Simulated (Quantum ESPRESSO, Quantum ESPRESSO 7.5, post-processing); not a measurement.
## 1T-ZrSSe, 1 layer, stepped through the field along the normal

Aim: how the results for 1T-ZrSSe, 1 layer change with the field along the normal.

Calculated with Quantum ESPRESSO 7.5; plane-wave DFT, PBE, PseudoDojo fully relativistic norm-conserving pseudopotentials (geometry by pw.x at PBE-D3(BJ), GBRV ultrasoft).

This is a report of a sequence of runs, with most program output left out.

### 1. Starting point

The cell holds 3 atoms: 1 Se, 1 Zr and 1 S. Its edges and angles: a = 3.740 Å, b = 3.740 Å, c = 20.302 Å, α = 90.0°, β = 90.0°, γ = 120.0°. It derives from ZrSSe. Vacuum lies along c.

Set-up: Cell and atoms are relaxed without a field with a D3(BJ) correction and then held. Sawtooth field with dipole correction, 17 Å of vacuum in the starting cell, Fermi-Dirac smearing of 0.002 Ry; bands along a path at each field. Spin-orbit coupling with fully relativistic files.

Members -0.1, 0.2 and -0.2 took the same steps and show in the table alone.

This sheet is a model structure: its symmetry is held, and its stability is not tested here.

### 2. Relaxing cell and ions of the reference

What the set-up leaves free in this member is relaxed.

File ref.relax.in:

```
&control
  prefix = 'ref.relax'
  outdir = './out'
  pseudo_dir = './pseudo'
  nstep = 80
  forc_conv_thr = 0.0004
  calculation = 'vc-relax'
  etot_conv_thr = 1e-06
/
&system
  ibrav = 0
  nat = 3
  ntyp = 3
  ecutwfc = 50
  ecutrho = 250
  vdw_corr = 'grimme-d3'
  dftd3_version = 4
  occupations = 'smearing'
  smearing = 'fd'
  degauss = 0.004
/
&electrons
  conv_thr = 1e-09
  mixing_beta = 0.4
  electron_maxstep = 120
  mixing_mode = 'plain'
/
&ions
/
&cell
  cell_dofree = '2Dxy'
  press_conv_thr = 0.3
/
ATOMIC_SPECIES
  Se  78.9710  se_pbe_v1.uspp.F.UPF
  Zr  91.2240  zr_pbe_v1.uspp.F.UPF
  S   32.0600  s_pbe_v1.4.uspp.F.UPF
CELL_PARAMETERS angstrom
  3.74000000000000 0.00000000000000 0.00000000000000
  -1.87000000000000 3.23893501015380 0.00000000000000
  0.00000000000000 0.00000000000000 20.30225777998044
ATOMIC_POSITIONS crystal
  Se  0.666666666700 0.333333333300 0.418672646763
  Zr  0.000000000000 0.000000000000 0.506085620319
  S   0.333333333300 0.666666666700 0.581327353237
K_POINTS automatic
  12 12 1 0 0 0
```

On the command line:

```
OMP_NUM_THREADS=1 mpirun -n 4 pw.x -nk 4 -in ref.relax.in > ref.relax.out
```

The job ended after 4.4 min (4 MPI ranks of Arm Neoverse V1, shared host; peak memory 0.85 GiB; 17 min of CPU time).

Relaxation path:

```csv
step,energy less that of the first step (eV),largest force (eV/Å),volume (Å³)
1,0.0000,1.4023,245.93
2,-0.0868,1.0999,244.42
3,-0.1581,0.7541,242.76
4,-0.2119,0.1905,240.31
5,-0.2150,0.0020,239.62
6,-0.2150,0.0124,239.73
7,-0.2151,0.0169,239.85
8,-0.2152,0.0191,240.03
9,-0.2153,0.0179,240.31
10,-0.2154,0.0104,240.72
11,-0.2154,0.0042,240.83
12,-0.2153,0.0042,240.83
```

| cell as run | before | after | change |
| --- | --- | --- | --- |
| a (Å) | 3.740 | 3.701 | -1.0 % |
| b (Å) | 3.740 | 3.701 | -1.0 % |

The atoms that moved most (Å, along periodic axes as changes of fractional coordinates times the final cell, across vacuum about the mean position):

| atom | dx | dy | dz | length |
| --- | --- | --- | --- | --- |
| S3 | 0.000 | 0.000 | -0.127 | 0.127 |
| Se1 | 0.000 | 0.000 | 0.127 | 0.127 |

Final coordinates:

```cif
data_structure
_symmetry_space_group_name_H-M 'P 1'
_symmetry_Int_Tables_number 1
_cell_length_a 3.7010
_cell_length_b 3.7010
_cell_length_c 20.3023
_cell_angle_alpha 90.000
_cell_angle_beta 90.000
_cell_angle_gamma 120.000
_cell_volume 240.83
loop_
_atom_site_label
_atom_site_type_symbol
_atom_site_fract_x
_atom_site_fract_y
_atom_site_fract_z
_atom_site_occupancy
Se1 Se 0.66667 0.33333 0.42492 1
Zr2 Zr 0.00000 0.00000 0.50610 1
S3 S 0.33333 0.66667 0.57506 1
```

 The last row is no step: it is a fresh SCF in the final cell with a new plane-wave basis, +0 meV from the row before.

This step gave:

```
free energy             : -2275.3073 eV
energy at zero smearing : -2275.3072 eV
Fermi energy            : -1.555 eV
```

### 3. Self-consistent run, 0 V/Å

The self-consistent run of this member.

Level of this step: plane-wave DFT, PBE, PseudoDojo fully relativistic norm-conserving pseudopotentials (Quantum ESPRESSO 7.5).

File m0.scf.in:

```
&control
  prefix = 'm0.scf'
  outdir = './out'
  pseudo_dir = './pseudo'
  calculation = 'scf'
  tprnfor = .true.
  tefield = .true.
  dipfield = .true.
/
&system
  ibrav = 0
  nat = 3
  ntyp = 3
  ecutwfc = 78
  ecutrho = 312
  occupations = 'smearing'
  smearing = 'fd'
  degauss = 0.002
  edir = 3
  emaxpos = 0.97
  eopreg = 0.04
  eamp = 0.0
  noncolin = .true.
  lspinorb = .true.
  nbnd = 40
/
&electrons
  conv_thr = 1e-09
  mixing_beta = 0.4
  electron_maxstep = 120
  mixing_mode = 'plain'
/
ATOMIC_SPECIES
  Se  78.9710  Se.dojo-fr-pbe-0.4-standard.upf
  Zr  91.2240  Zr.dojo-fr-pbe-0.4-standard.upf
  S   32.0600  S.dojo-fr-pbe-0.4-standard.upf
CELL_PARAMETERS angstrom
  3.70096212500000 0.00000000000000 0.00000000000000
  -1.85048106300000 3.20512721900000 0.00000000000000
  0.00000000000000 0.00000000000000 20.30225778000000
ATOMIC_POSITIONS crystal
  Se  0.666666666700 0.333333333300 0.424920278500
  Zr  0.000000000000 0.000000000000 0.506104437700
  S   0.333333333300 0.666666666700 0.575060904100
K_POINTS automatic
  6 6 1 0 0 0
```

On the command line:

```
OMP_NUM_THREADS=1 mpirun -n 4 pw.x -nk 2 -in m0.scf.in > m0.scf.out
```

Run time: 3.1 min. Hardware: 4 MPI ranks; peak memory 1.4 GiB; 12 min of CPU time.

Numbers from this step:

- free energy: -4980.5099 eV
- Fermi energy: -1.194 eV
- dipole along the normal: 0.003456 e·Å
- valence top, on the run's zero: -1.426 eV
- conduction bottom, on the run's zero: -0.9318 eV
- gap by band count: 0.4939 eV

### 4. Electrostatic potential, 0 V/Å

plot_num = 11 writes the bare and Hartree potential, from which vacuum levels or, in a crystal, the mean potential are read.

File m0.pot.in:

```
&inputpp
  prefix = 'm0.scf'
  outdir = './out'
  filplot = 'm0.pot.dat'
  plot_num = 11
/
```

On the command line:

```
OMP_NUM_THREADS=1 mpirun -n 4 pp.x -in m0.pot.in > m0.pot.out
```

Elapsed: 1 s, on 4 MPI ranks; peak memory 0.09 GiB; 3.8 s of CPU time.

This step gave:

- slope of the potential above: 9.61e-6 eV/Å
- upper vacuum line continued to the top atoms, over the valence top: 5.636 eV
- slope of the potential below: -1.15e-5 eV/Å
- lower vacuum line continued to the bottom atoms, over the valence top: 5.689 eV
- vacuum level at the upper face over the valence top of the mesh: 5.636 eV
- vacuum level at the lower face over the valence top of the mesh: 5.689 eV

Electrostatic potential energy of an electron, with the sawtooth; zero at the highest filled level of the SCF mesh. The potential energy, planar mean by z:

```
z (Å)  potential energy, planar mean (eV)
  0.0                                5.68
  0.5                                5.69
  1.0                                5.69
  1.5                                5.69
  2.0                                5.69
  2.5                                5.69
  3.0                                5.69
  3.5                                5.69
  4.0                                5.69
  4.5                                5.69
  5.0                                5.69
  5.5                                5.69
  6.0                                5.67
  6.5                                5.62
  7.0                                5.37
  7.5                                4.23
  8.0                              -0.672
  8.5                               -8.47
  9.0                               -7.02
  9.5                               -4.91
 10.0                               -16.1
 10.5                               -17.6
 11.0                               -6.95
 11.5                               -9.41
 12.0                               -5.32
 12.5                                2.76
 13.0                                5.04
 13.5                                5.52
 14.0                                5.61
 14.5                                5.63
 15.0                                5.64
 15.5                                5.64
 16.0                                5.64
 16.5                                5.64
 17.0                                5.64
 17.5                                5.64
 18.0                                5.64
 18.5                                5.64
 19.0                                5.64
 19.5                                5.64
 20.0                                5.66
```

### 5. Band structure, 0 V/Å

Bands along a path place the edges.

m0.bands.in is the input of step 3 with these lines changed:

```diff
@@ -1,7 +1,6 @@
 &control
-  prefix = 'm0.scf'
+  prefix = 'm0.bands'
   outdir = './out'
   pseudo_dir = './pseudo'
-  calculation = 'scf'
-  tprnfor = .true.
+  calculation = 'bands'
   tefield = .true.
@@ -27,6 +26,6 @@
 &electrons
-  conv_thr = 1e-09
+  conv_thr = 1e-07
   mixing_beta = 0.4
   electron_maxstep = 120
-  mixing_mode = 'plain'
+  mixing_mode = 'local-TF'
 /
@@ -44,3 +43,7 @@
   S   0.333333333300 0.666666666700 0.575060904100
-K_POINTS automatic
-  6 6 1 0 0 0
+K_POINTS crystal_b
+4
+  0.0000000000 0.0000000000 0.0000000000 10
+  0.5000000000 0.0000000000 0.0000000000 10
+  0.3333333333 0.3333333333 0.0000000000 10
+  0.0000000000 0.0000000000 0.0000000000 1
```

On the command line:

```
cp -r out/m0.scf.save out/m0.bands.save
cp out/m0.scf.xml out/m0.bands.xml
OMP_NUM_THREADS=1 mpirun -n 4 pw.x -nk 4 -in m0.bands.in > m0.bands.out
```

Run time: 2.5 min. Hardware: 4 MPI ranks; peak memory 1 GiB.

Read from the output:

| Property | Result |
| --- | --- |
| conduction bottom, on the run's zero | -0.9316 eV |
| gap by band count | 0.4941 eV |

Band numbers count within the set of bands kept for display. Electronic bands along the path, in eV, zero at the highest filled level of the SCF mesh; v1 is the highest filled band, c1 the lowest empty one:

```
  point     v4     v3     v2     v1    c1    c2    c3    c4
      Γ  -0.22  -0.22   0.00   0.00  1.10  1.10  1.11  1.11
halfway  -1.14  -1.05  -0.90  -0.89  0.86  0.87  2.26  2.27
      M  -1.66  -1.66  -1.12  -1.12  0.49  0.49  2.75  2.75
halfway  -2.14  -2.10  -1.73  -1.63  1.22  1.25  2.62  2.68
      K  -2.24  -2.15  -2.09  -2.06  1.88  1.88  2.32  2.39
halfway  -1.72  -1.70  -1.01  -0.91  1.39  1.42  1.81  1.86
      Γ  -0.22  -0.22   0.00   0.00  1.10  1.10  1.11  1.11
```

Along this path the valence top lies at Γ and the conduction bottom at M.

### 6. Self-consistent run, 0.1 V/Å

m1.scf.in is the input of step 3 with these lines changed:

```diff
@@ -1,3 +1,3 @@
 &control
-  prefix = 'm0.scf'
+  prefix = 'm1.scf'
   outdir = './out'
@@ -21,3 +21,3 @@
   eopreg = 0.04
-  eamp = 0.0
+  eamp = 0.00194469
   noncolin = .true.
@@ -31,2 +31,3 @@
   mixing_mode = 'plain'
+  startingpot = 'file'
 /
```

On the command line:

```
cp -r out/m0.scf.save out/m1.scf.save
OMP_NUM_THREADS=1 mpirun -n 4 pw.x -nk 2 -in m1.scf.in > m1.scf.out
```

It took 2.6 min on 4 MPI ranks; peak memory 1.4 GiB.

Read from the output:

| Item | Value |
| --- | --- |
| free energy | -4980.5119 eV |
| Fermi energy | -1.183 eV |
| dipole along the normal | 0.03620 e·Å |
| valence top, on the run's zero | -1.418 eV |
| conduction bottom, on the run's zero | -0.9191 eV |
| gap by band count | 0.4987 eV |

### 7. SCF with pw.x, 0.3 V/Å

m5.scf.in is the input of step 6 with these lines changed:

```diff
@@ -1,3 +1,3 @@
 &control
-  prefix = 'm1.scf'
+  prefix = 'm5.scf'
   outdir = './out'
@@ -21,3 +21,3 @@
   eopreg = 0.04
-  eamp = 0.00194469
+  eamp = 0.00583407
   noncolin = .true.
```

On the command line:

```
cp -r out/m0.scf.save out/m5.scf.save
OMP_NUM_THREADS=1 mpirun -n 4 pw.x -nk 2 -in m5.scf.in > m5.scf.out
```

Wall time 3 min (4 MPI ranks); peak memory 1.4 GiB; 12 min of CPU time.

Read from the output:

```
free energy                          : -4980.5257 eV
Fermi energy                         : -1.165 eV
dipole along the normal              : 0.1018 e·Å
valence top, on the run's zero       : -1.405 eV
conduction bottom, on the run's zero : -0.8961 eV
gap by band count                    : 0.5086 eV
```

### 8. Self-consistent run, 0.4 V/Å

m6.scf.in is the input of step 7 with these lines changed:

```diff
@@ -1,3 +1,3 @@
 &control
-  prefix = 'm5.scf'
+  prefix = 'm6.scf'
   outdir = './out'
@@ -21,3 +21,3 @@
   eopreg = 0.04
-  eamp = 0.00583407
+  eamp = 0.00777876
   noncolin = .true.
```

On the command line:

```
cp -r out/m0.scf.save out/m6.scf.save
OMP_NUM_THREADS=1 mpirun -n 4 pw.x -nk 2 -in m6.scf.in > m6.scf.out
```

Run time: 3.6 min. Hardware: 4 MPI ranks; peak memory 1.4 GiB.

Read from the output:

```
free energy                          : -4980.5375 eV
Fermi energy                         : -1.157 eV
dipole along the normal              : 0.1346 e·Å
valence top, on the run's zero       : -1.399 eV
conduction bottom, on the run's zero : -0.8857 eV
gap by band count                    : 0.5136 eV
```

### 9. The series side by side

The series in one table, energies over the lowest:

```
the field along the normal  dipole (e Å)  gap along the path (eV)  upper vacuum line at the top atoms, over the zero (eV)  lower vacuum line at the bottom atoms, over the zero (eV)  energy (eV)
                  -0.2 V/Å      -0.06198                   0.4845                                                   5.815                                                       5.48       0.0217
                  -0.1 V/Å      -0.02925                   0.4892                                                   5.725                                                      5.584       0.0263
                     0 V/Å      0.003456                   0.4941                                                   5.636                                                      5.689       0.0276
                   0.1 V/Å       0.03621                   0.4987                                                   5.548                                                      5.796       0.0256
                   0.2 V/Å       0.06897                   0.5037                                                   5.461                                                      5.904       0.0204
                   0.3 V/Å        0.1018                   0.5087                                                   5.375                                                      6.013       0.0118
                   0.4 V/Å        0.1346                   0.5136                                                    5.29                                                      6.124       0.0000
```

### 10. The arithmetic

4πα/A = 180.95 × 0.3273 e Å²/V / 11.862 Å² = 4.99 Å.

In linear response the energy changes by −(p₀ + p)E/2: at 0.2 V/Å, −(0.0035 + 0.0690) × 0.2/2 = -0.0072 eV; the runs give -0.0072 eV.

### 11. Results

* 4πα/A from the weak fields: 4.99 Å
* gap along the path, at -0.2 V/Å and at 0.4 V/Å: 0.48, 0.51 eV
* upper vacuum line at the top atoms, over the zero, at -0.2 V/Å and at 0.4 V/Å: 5.82, 5.29 eV
* lower vacuum line at the bottom atoms, over the zero, at -0.2 V/Å and at 0.4 V/Å: 5.48, 6.12 eV

In words: The series holds 7 members; 4πα/A from the weak fields: 4.99 Å (PBE, PseudoDojo fully relativistic norm-conserving). The strongest fields leave the weak-field line by 0.2 % of the induced dipole. From -0.2 V/Å to 0.4 V/Å the gap along the path rises from 0.48 to 0.51 eV. From -0.2 V/Å to 0.4 V/Å the upper vacuum line at the top atoms, over the zero falls from 5.82 to 5.29 eV. From -0.2 V/Å to 0.4 V/Å the lower vacuum line at the bottom atoms, over the zero rises from 5.48 to 6.12 eV. Ions are held; semilocal gaps are too small; in strong fields empty levels can belong to the vacuum.

[Logs are printed without paths, hosts, clocks, repeated set-up lines and the standing remarks that a program may print on its own settings, such as how far it seeks lower states.]

[Hosts, paths, dates, database ids (printed as entryN), source tags and the programs' standing remarks are cut or masked in the printed files.]

[Maps of the electrostatic potential energy from the unnamed code leave out the sawtooth potential of an applied field or a dipole correction, so their vacuum need not be flat; planar profiles and work functions include it.]
